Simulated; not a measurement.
# Simulated STM of Pt(110)-(1x3)-I, longbridge site, part 2 of 3

Aim: Tersoff-Hamann images and vacuum spectra of Pt(110)-(1x3)-I, longbridge site.

Plane-wave DFT, PBE, built-in PAW (the session's first sound run).

So far, work function, upper face (eV): step 2 (relaxing the slab) 4.35.

## 3. Band densities for the images

This step: plane-wave DFT, PBE, built-in PAW; Tersoff-Hamann images.

In the Tersoff-Hamann model the current follows the density of the states between the Fermi level and the bias, at the tip's place. That density is a faint tail, so the mesh is dense, empty bands are added and converged tightly, and narrow windows give the spectrum.

Input file input.yaml:

```yaml
crystal:
  lattice:
    - [11.76, 0.0, 0.0]
    - [0.0, 2.7718585823, 0.0]
    - [0.0, 0.0, 24.5495586338]
  atoms:
    - { symbol: Pt, position: [1.7e-09, 0.0, 0.346238404] }
    - { symbol: Pt, position: [0.3333333317, 0.0, 0.346238404] }
    - { symbol: Pt, position: [0.6666666667, 0.0, 0.346238404] }
    - { symbol: Pt, position: [0.1666666667, 0.5, 0.4026927506] }
    - { symbol: Pt, position: [0.5000000017, 0.5, 0.4026927506] }
    - { symbol: Pt, position: [0.8333333317, 0.5, 0.4026927506] }
    - { symbol: Pt, position: [-0.0020287392, 0.0, 0.4617666375] }
    - { symbol: Pt, position: [0.3353620726, 0.0, 0.4617666375] }
    - { symbol: Pt, position: [0.6666666667, 0.0, 0.4607416483] }
    - { symbol: Pt, position: [0.1666666667, 0.5, 0.5177146978] }
    - { symbol: Pt, position: [0.4945871756, 0.5, 0.5256553312] }
    - { symbol: Pt, position: [0.8387461577, 0.5, 0.5256553312] }
    - { symbol: Pt, position: [0.007508833, 0.0, 0.5786107504] }
    - { symbol: Pt, position: [0.3258245003, 0.0, 0.5786107504] }
    - { symbol: Pt, position: [0.6666666667, 0.0, 0.5712452729] }
    - { symbol: I, position: [0.1666666667, 0.0, 0.6577226796] }
kpoints:
  mp_grid: { grid: [6, 22, 1] }
hamiltonian:
  xc: pbe
scf:
  occupations: { method: fermi_dirac, width: 0.05 }
  convergence: { dr2_threshold: 1.0e-09 }
  n_extra_bands: 31
efield:
  axis: 3
  dipole_correction: true
  ramp_position: 0.97
  ramp_width: 0.06
output:
  band_densities:
    - { e_range: [-0.1, 0] }
    - { e_range: [-0.5, 0] }
    - { e_range: [-1.0, 0] }
    - { e_range: [0, 0.1] }
    - { e_range: [0, 0.5] }
    - { e_range: [0, 1.0] }
    - { e_range: [-2.0, -1.8] }
    - { e_range: [-1.8, -1.6] }
    - { e_range: [-1.6, -1.4] }
    - { e_range: [-1.4, -1.2] }
    - { e_range: [-1.2, -1.0] }
    - { e_range: [-1.0, -0.8] }
    - { e_range: [-0.8, -0.6] }
    - { e_range: [-0.6, -0.4] }
    - { e_range: [-0.4, -0.2] }
    - { e_range: [-0.2, 0.0] }
    - { e_range: [0.0, 0.2] }
    - { e_range: [0.2, 0.4] }
    - { e_range: [0.4, 0.6] }
    - { e_range: [0.6, 0.8] }
    - { e_range: [0.8, 1.0] }
    - { e_range: [1.0, 1.2] }
    - { e_range: [1.2, 1.4] }
    - { e_range: [1.4, 1.6] }
    - { e_range: [1.6, 1.8] }
    - { e_range: [1.8, 2.0] }
  band_residual_tolerance: 0.0001
  dos: { projected: true, e_range: [-5, 4] }
  write_potential: true
  write_density: true
  volumetric_format: npy
```

Started as:

```bash
$ dft run input.yaml --threads 4 --pin off --max-ram 12288MiB --backend cpu --events-out ev --progress --plain --runs-dir out
```

Numbers of over 12 decimals in the logs are rounded to 6 here.

What it wrote:

```text
[...]
Crystal: 16 atoms, lattice volume = 800.243 Å³
Basis set: ecut = 420 eV, 15685 PW (Γ)
Bands: 175, of which v1, the nominal top of the filled ones, is band 144 counted from 1 (143 counted from 0)
Symmetry: 4 space group operations
[...]
k-points: 48 of 132
[...]
SCF iter   1: F=—  HF=-195351.330720 eV  |F-HF|=—  |Δ(HF+E_count)|=         —  Δρ=1.24e-2  dr2=1.38e1  ethr=1.77e-3  p=0.076 e·Å  D=1.73e-2 V/Å  ΔV_dip=-0.42 eV  dr2_dipole=4.17e0  V_vac-E_F(+/−)=4.54/4.97 eV  ⟨swp⟩=7.9  Hψ=36631  notcnv=0  defer=334
[...]
SCF iter  14: F=-195351.115172 eV  HF=-195351.115172 eV  |F-HF|=1.05e-9  |Δ(HF+E_count)|=   2.88e-9  Δρ=1.71e-7  dr2=8.17e-10  ethr=1.00e-12  p=0.178 e·Å  D=4.03e-2 V/Å  ΔV_dip=-0.99 eV  dr2_dipole=5.81e-11  V_vac-E_F(+/−)=4.33/5.32 eV  ⟨swp⟩=18.5  Hψ=36002  notcnv=0
SCF 1 converged in 14 iterations: F = -195351.115172 eV  dr2 = 8.17e-10
[...]
WARN: The output density's exchange-correlation potential varies sharply where the density is thin. Do not read a vacuum level from v_tot or v_xc, or from such a field of the output density. On a cell that repeats whose density bears no net charge and no dipole along the vacuum's axis use v_es (v_loc + v_h of the components); under efield.dipole_correction with no amplitude use v_es + v_field, which holds any externa [...]
SCF converged after 14 iterations
Free energy (F): -195351.115172 eV
[...]
Internal energy: -195350.884757 eV  (E = F + TS)
E sigma→0 (E₀):  -195350.999965 eV
Entropy (-TS):   -0.230415 eV (-14.401 meV/atom)
Fermi energy:    3.664920 eV
Dipole field:    D = 0.040307 V/Å  (p = 0.178254 e·Å, saw-weighted, corrected)
Work function:   Φ+ = 4.3299 eV   Φ− = 5.3194 eV
[...]
--- Band table (eV; the first three rows and the last of 48) ---
  k-point 0: bands = [... 140 lower, 3.4607, 3.5168, 3.5225, 3.5955, 3.6143, 3.6721, 3.6821, 3.7620, ... 27 higher]
  k-point 1: bands = [... 140 lower, 3.3814, 3.4116, 3.5220, 3.5738, 3.6755, 3.6918, 3.7425, 3.7608, ... 27 higher]
  k-point 2: bands = [... 140 lower, 3.3156, 3.3872, 3.4486, 3.5301, 3.5656, 3.5850, 3.6227, 3.7135, ... 27 higher]
  k-point 47: bands = [... 140 lower, 3.9181, 3.9783, 4.1756, 4.1956, 4.8420, 5.5973, 5.6902, 5.7300, ... 27 higher]
--- Band densities, each state counted as filled ---
  window                                       electrons  max residual (eV)  cut levels
  e_range: [-0.1, 0]                            2.727273             3.0e-6           0
  e_range: [-0.5, 0]                           14.772727             3.0e-6           0
  e_range: [-1, 0]                             27.651515             3.0e-6           0
  e_range: [0, 0.1]                             3.015152             1.1e-5           0
  e_range: [0, 0.5]                            10.287879             2.7e-5           0
  e_range: [0, 1]                              12.954545             3.4e-5           0
  e_range: [-2, -1.8]                           4.954545             1.7e-6           0
  e_range: [-1.8, -1.6]                         5.015152             1.6e-6           0
  e_range: [-1.6, -1.4]                         5.484848             1.5e-6           0
  e_range: [-1.4, -1.2]                         4.439394             2.1e-6           0
  e_range: [-1.2, -1]                           4.727273             2.0e-6           0
  e_range: [-1, -0.8]                           5.090909             2.0e-6           0
  e_range: [-0.8, -0.6]                         4.696970             2.2e-6           0
  e_range: [-0.6, -0.4]                         6.318182             2.0e-6           0
  e_range: [-0.4, -0.2]                         5.727273             2.2e-6           0
  e_range: [-0.2, 0]                            5.818182             3.0e-6           0
  e_range: [0, 0.2]                             5.590909             1.8e-5           0
  e_range: [0.2, 0.4]                           3.651515             2.7e-5           0
  e_range: [0.4, 0.6]                           1.651515             3.4e-5           0
  e_range: [0.6, 0.8]                           1.212121             3.4e-5           0
  e_range: [0.8, 1]                             0.848485             2.9e-5           0
  e_range: [1, 1.2]                             0.863636             2.6e-5           0
  e_range: [1.2, 1.4]                           1.212121             1.6e-5           0
  e_range: [1.4, 1.6]                           0.742424             2.3e-5           0
  e_range: [1.6, 1.8]                           1.075758             2.9e-5           0
  e_range: [1.8, 2]                             1.151515             3.3e-5           0
```

Elapsed: 6.9 min, on 4 threads of Arm Neoverse V1, shared host; peak memory 7.2 GiB; 27 min of CPU time.

The column dr2 measures how far the density is from self-consistency, as an energy; F and HF (Harris–Foulkes) agree once it is small.

Numbers from this step:

```
energy at zero smearing        : -195351.0000 eV
work function, upper face      : 4.330 eV
work function, lower face      : 5.319 eV
dipole along the normal        : 0.1783 e·Å
decay constant at -0.1 V       : 1.163 Å⁻¹
decay constant at -0.5 V       : 1.211 Å⁻¹
decay constant at -1 V         : 1.221 Å⁻¹
decay constant at +0.1 V       : 1.200 Å⁻¹
decay constant at +0.5 V       : 1.102 Å⁻¹
decay constant at +1 V         : 1.066 Å⁻¹
step between the vacuum levels : -0.9895 eV
```

Tip height over the top atom over a1 and a2. Constant current at the density 5.805e-06 e/Å^3, sample bias +0.5 V.

Ten even steps from '0' (2.47 Å) to '9' (4.54 Å):
```
789999998765310000000001357
789999998765310000000001357
789999998764310000000001357
789999998764310000000001357
789999998764210000000001357
789999998764210000000001357
789999998764200000000001356
789999998764200000000001356
789999998764200000000001356
789999998764200000000001356
789999998764200000000001356
789999998764200000000001356
789999998764200000000001356
789999998764210000000001357
789999998764210000000001357
789999998764310000000001357
789999998764310000000001357
789999998765310000000001357
789999998765310000000001357
789999998765310000000001457
```
Columns: a1 from 0 to 0.975; rows upwards: a2 from 0 to 0.95.

Tip height over the top atom over a1 and a2. Constant current at the density 6.659e-07 e/Å^3, sample bias -0.1 V.

Ten even steps from '_' (3.08 Å) to '@' (4.46 Å):
```
##%%@@@@@@@@@@@@%%##++==::____________________..--==**
##%%@@@@@@@@@@@@%%##++==::____________________..--==**
##%%@@@@@@@@@@@@%%##++==::____________________..--==**
##%%@@@@@@@@@@@@%%##++==::____________________..--==**
##%%@@@@@@@@@@@@%%##++==::____________________..--==**
##%%@@@@@@@@@@@@%%##++==::____________________..--==**
##%%@@@@@@@@@@@@%%##++==::____________________..::==**
##%%@@@@@@@@@@%%%%##++--::____________________..::==**
##%%@@@@@@@@@@%%%%##++--::____________________..::==**
##%%@@@@@@@@@@%%%%##++--::____________________..::==**
##%%@@@@@@@@@@%%%%##++--::____________________..::==**
##%%@@@@@@@@@@%%%%##++--::____________________..::==**
##%%@@@@@@@@@@@@%%##++==::____________________..::==**
##%%@@@@@@@@@@@@%%##++==::____________________..--==**
##%%@@@@@@@@@@@@%%##++==::____________________..--==**
##%%@@@@@@@@@@@@%%##++==::____________________..--==**
##%%@@@@@@@@@@@@%%##++==::____________________..--==**
##%%@@@@@@@@@@@@%%##++==::____________________..--==**
##%%@@@@@@@@@@@@%%##++==::____________________..--==**
##%%@@@@@@@@@@@@%%##++==::____________________..--==**
```
Columns: a1 from 0 to 0.975; rows upwards: a2 from 0 to 0.95.

Tip height over the top atom over a1 and a2. Constant current at the density 2.760e-06 e/Å^3, sample bias -0.5 V.

Ten even steps from '_' (2.79 Å) to '@' (4.51 Å):
```
##%%@@@@@@@@@@@@%%##++==::____________________..--==**
##%%@@@@@@@@@@@@%%##++==::____________________..--==**
##%%@@@@@@@@@@@@%%##++==::____________________..--==**
##%%@@@@@@@@@@@@%%##++==::____________________..--==**
##%%@@@@@@@@@@@@%%##++==::____________________..::==**
##%%@@@@@@@@@@@@%%##++--::____________________..::==**
##%%@@@@@@@@@@%%%%##++--::____________________..::==**
##%%@@@@@@@@@@%%%%##++--::____________________..::==**
##%%@@@@@@@@@@%%%%##++--::____________________..::==**
##%%%%@@@@@@@@%%%%##++--::____________________..::==**
##%%@@@@@@@@@@%%%%##++--::____________________..::==**
##%%@@@@@@@@@@%%%%##++--::____________________..::==**
##%%@@@@@@@@@@%%%%##++--::____________________..::==**
##%%@@@@@@@@@@@@%%##++--::____________________..::==**
##%%@@@@@@@@@@@@%%##++==::____________________..::==**
##%%@@@@@@@@@@@@%%##++==::____________________..--==**
##%%@@@@@@@@@@@@%%##++==::____________________..--==**
##%%@@@@@@@@@@@@%%##++==::____________________..--==**
##%%@@@@@@@@@@@@%%##++==::____________________..--==**
##%%@@@@@@@@@@@@%%##++==::____________________..--==**
```
Columns: a1 from 0 to 0.975; rows upwards: a2 from 0 to 0.95.

Tip height over the top atom over a1 and a2. Constant current at the density 3.954e-06 e/Å^3, sample bias -1 V.

Ten even steps from '_' (2.75 Å) to '@' (4.50 Å):
```
##%%@@@@@@@@@@@@%%##**==::..__________________::--++**
##%%@@@@@@@@@@@@%%##**==::..__________________..--++**
##%%@@@@@@@@@@@@%%##**==::..__________________..--++**
##%%@@@@@@@@@@@@%%##**==::..__________________..--++**
##%%@@@@@@@@@@@@%%##**==::..__________________..--++**
##%%@@@@@@@@@@@@%%##++==::..__________________..--++**
##%%@@@@@@@@@@@@%%##++==::..__________________..--++**
##%%@@@@@@@@@@@@%%##++==::..__________________..--++**
##%%@@@@@@@@@@%%%%##++==::..__________________..--++**
##%%@@@@@@@@@@%%%%##++==::..__________________..--++**
##%%@@@@@@@@@@%%%%##++==::..__________________..--++**
##%%@@@@@@@@@@@@%%##++==::..__________________..--++**
##%%@@@@@@@@@@@@%%##++==::..__________________..--++**
##%%@@@@@@@@@@@@%%##++==::..__________________..--++**
##%%@@@@@@@@@@@@%%##**==::..__________________..--++**
##%%@@@@@@@@@@@@%%##**==::..__________________..--++**
##%%@@@@@@@@@@@@%%##**==::..__________________..--++**
##%%@@@@@@@@@@@@%%##**==::..__________________..--++**
##%%@@@@@@@@@@@@%%##**==::..__________________::--++**
##%%@@@@@@@@@@@@%%##**==::..__________________::--++**
```
Columns: a1 from 0 to 0.975; rows upwards: a2 from 0 to 0.95.

Density over a1 and a2. Constant height 4 Å over the top atom, sample bias +0.5 V.

Ten even steps from '0' (0.02 × 1e-5 e/Å³) to '9' (2.10 × 1e-5 e/Å³):
```
357899875311000000000000012
357899864311000000000000012
357899864311000000000000012
356899864310000000000000012
346899864310000000000000012
346888764310000000000000012
346788764210000000000000012
346788764210000000000000012
346788764210000000000000012
346788764210000000000000012
346788764210000000000000012
346788764210000000000000012
346788764210000000000000012
346888764310000000000000012
346899864310000000000000012
356899864310000000000000012
357899864311000000000000012
357899864311000000000000012
357899875311000000000000012
357999875311000000000000012
```
Columns: a1 from 0 to 0.975; rows upwards: a2 from 0 to 0.95.

Local density of states 4 A over the top atom against energy, zero at the Fermi level; values in e/(Å³ eV):

```
energy (eV)  mean over the cell  over I (atom 16)  over Pt (atom 13)
      -1.90              1.3e-6            6.3e-6             1.4e-6
      -1.70              1.0e-6            5.1e-6             1.0e-6
      -1.50              7.9e-7            3.5e-6             7.4e-7
      -1.30              1.2e-6            5.2e-6             1.1e-6
      -1.10              9.5e-7            3.7e-6             1.1e-6
      -0.90              3.4e-6            1.2e-5             4.1e-6
      -0.70              1.7e-6            6.3e-6             2.1e-6
      -0.50              3.2e-6            1.3e-5             4.0e-6
      -0.30              6.2e-6            2.5e-5             6.6e-6
      -0.10              5.3e-6            1.8e-5             6.9e-6
      -0.05              6.7e-6            2.1e-5             8.6e-6
       0.05              5.4e-6            1.9e-5             7.2e-6
       0.10              5.7e-6            1.9e-5             7.7e-6
       0.30              1.5e-5            5.5e-5             1.9e-5
       0.50              9.7e-6            4.1e-5             1.2e-5
       0.70              1.6e-5            5.8e-5             1.8e-5
       0.90              1.5e-5            5.2e-5             1.7e-5
       1.10              1.7e-5            6.6e-5             1.9e-5
       1.30              1.5e-5            5.9e-5             1.8e-5
       1.50              1.1e-5            3.9e-5             1.4e-5
       1.70              2.0e-5            5.9e-5             2.5e-5
       1.90              3.2e-5            9.0e-5             4.0e-5
```

States from 0 to 0.5 eV. The planar mean of the window's density by height over the top atom:

```
height over the top atom (Å)  planar mean of the window's density (e/Å³)
                        1.50                                     0.00126
                        1.75                                      7.5e-4
                        2.00                                      4.4e-4
                        2.25                                      2.6e-4
                        2.50                                      1.5e-4
                        2.75                                      8.9e-5
                        3.00                                      5.2e-5
                        3.25                                      3.0e-5
                        3.50                                      1.7e-5
                        3.75                                      1.0e-5
                        4.00                                      5.8e-6
                        4.25                                      3.3e-6
                        4.50                                      1.9e-6
                        4.75                                      1.1e-6
                        5.00                                      6.4e-7
                        5.25                                      3.7e-7
                        5.50                                      2.1e-7
                        5.75                                      1.2e-7
                        6.00                                      7.1e-8
                        6.25                                      4.1e-8
                        6.50                                      2.4e-8
                        6.75                                      1.4e-8
```

Projected DOS per atom over height of the atomic layer and energy from the Fermi level. Layers: Pt3 Pt3 Pt3 Pt3 Pt3 I from below.

Ten even steps from '_' (0.04 states/eV) to '@' (2.76 states/eV), each cell a mean:
```
____________
____________
__________..
____________
____________
__________..
____________
..__________
........::::
##****++++..
@@**++****..
%%++--****..
**====++++__
##==++++**__
%%--++==##..
++======**..
##++**++##..
**++******..
==++++++==::
++##++##**::
--++====++::
::======--::
```
Columns: height of the atomic layer (Å) from 8.5 to 16.1 (not evenly spaced); rows upwards: energy from the Fermi level (eV) from -4.97 to 3.92.

Band density in the ca plane at fractional y = 0.000, with atoms of Pt and I within 0.2 Å of it.

Values in units of 1e-2 Å⁻³, 13 rows by 16 columns, each cell a mean:
```
1.7 4.3 1.2 1.3 4.1 1.2 1.6 2.2 0.4 0.0 0.0 0.0 0.0 0.0 0.0 0.0
0.2 0.3 0.1 0.1 0.2 0.1 0.1 0.2 0.1 0.0 0.0 0.0 0.0 0.0 0.0 0.0
0.1 0.2 0.1 0.1 0.1 0.1 0.1 0.2 0.1 0.0 0.0 0.0 0.0 0.0 0.0 0.0
1.2 3.5 1.1 1.3 3.3 0.7 1.7 2.3 0.6 0.1 0.0 0.0 0.0 0.0 0.0 0.0
2.1 5.6 2.4 3.4 6.6 1.7 3.8 4.2 1.0 0.1 0.0 0.0 0.0 0.0 0.0 0.0
0.4 1.0 0.2 0.2 0.7 0.1 0.3 0.7 0.2 0.0 0.0 0.0 0.0 0.0 0.0 0.0
0.1 0.1 0.1 0.1 0.1 0.1 0.1 0.1 0.1 0.0 0.0 0.0 0.0 0.0 0.0 0.0
0.8 1.8 0.4 0.5 1.5 0.4 0.4 0.9 0.3 0.0 0.0 0.0 0.0 0.0 0.0 0.0
2.2 6.4 2.7 2.9 6.3 1.7 2.7 4.1 0.7 0.1 0.0 0.0 0.0 0.0 0.0 0.0
0.6 2.3 0.7 0.7 1.7 0.3 0.9 1.6 0.3 0.3 0.1 0.0 0.0 0.0 0.0 0.0
0.1 0.1 0.1 0.1 0.1 0.1 0.1 0.1 0.3 0.3 0.2 0.0 0.0 0.0 0.0 0.0
0.2 0.7 0.1 0.1 0.4 0.1 0.2 0.3 0.2 0.4 0.2 0.0 0.0 0.0 0.0 0.0
1.5 5.4 2.5 2.5 4.9 1.1 2.2 4.0 0.7 0.1 0.1 0.0 0.0 0.0 0.0 0.0
```
Columns run along c (16.0 Å, from fractional 0.29 to 0.94 of the cell), rows up along a (11.8 Å). Atoms in or near the plane, at fractional coordinates: Pt at (0.35, 0.00), Pt at (0.35, 0.33), Pt at (0.35, 0.67), Pt at (0.46, 0.00), Pt at (0.46, 0.34), Pt at (0.46, 0.67), Pt at (0.58, 0.01), Pt at (0.58, 0.33), Pt at (0.57, 0.67), I at (0.66, 0.17).

(Continued in part 3 of 3.)

[Logs are printed without paths, hosts, clocks, repeated set-up lines and the standing remarks that a program may print on its own settings, such as how far it seeks lower states.]

[Hosts, paths, dates, database ids (printed as entryN), source tags and the programs' standing remarks are cut or masked in the printed files.]
